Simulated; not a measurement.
# Is the response still linear at 0.3 V/Å? 1T-BiSCl bilayer, AA

The dipole of a slab grows in proportion to a weak field along its normal. Does the weak-field slope carry to a strong field?

Set-up. Plane waves with PAW datasets (the program's set soft_2), PBE-D3(BJ); atoms held at their relaxed places, 18 Å of vacuum, dipole correction, cell area 13.98 Å², 12×12 k-points, smearing 0.05 eV. Without field the slab has a gap of 1.58 eV.

```
  run  field (V/Å)  dipole (e·Å)
run 1        −0.05       0.00981
run 2         0.00       0.04605
run 3         0.05       0.08226
run 4         0.10       0.11844
run 5         0.30             ?
```

**Question.** What value belongs in the row marked “?”, and how far can the other rows tell?

A least-squares line through the 4 rows shown has slope 0.724200 and intercept 0.046035; no row lies more than 0.00002 e·Å off it. A perfect conductor with that slope would be 180.95 × 0.72420 / 13.98 = 9.37 Å thick. At 0.30 it gives 0.724200 × 0.30 + 0.046035 = 0.26330 e·Å, beyond the rows fitted. Rounding and scatter of the rows alone allow about ±0.00006 e·Å there.

The run itself gives 0.26301 e·Å: a miss of −0.00029 e·Å. That is under 1 % of the induced dipole, so the response is still linear.

**Limits.** Ions are held, so this is the electronic response. Of the series that stay linear within 1 %, this collection keeps about one in seven, and it keeps all that bend. Spin-orbit coupling is left out, which changes the bands of elements this heavy.

Wall times in the study that this comes from, which may hold more runs than are used here (BiSCl, 6 atoms, k-mesh 12×12×1, cutoff 420 eV), all on 4 threads of Intel Xeon Platinum 8488C (Sapphire Rapids), shared host:

| run | level | runs | wall time |
| --- | --- | --- | --- |
| cell relaxation | PBE-D3(BJ) | 1 | 60 s |
| SCF, bands and DOS | PBE-D3(BJ) | 2 | 16 to 17 s each |
| SCF and bands | PBE-D3(BJ) | 4 | 9 to 9.6 s each |
| SCF and bands | PBE, spin-orbit | 2 | 56 to 71 s each |

[Logs are printed without paths, hosts, clocks, repeated set-up lines and the standing remarks that a program may print on its own settings, such as how far it seeks lower states.]
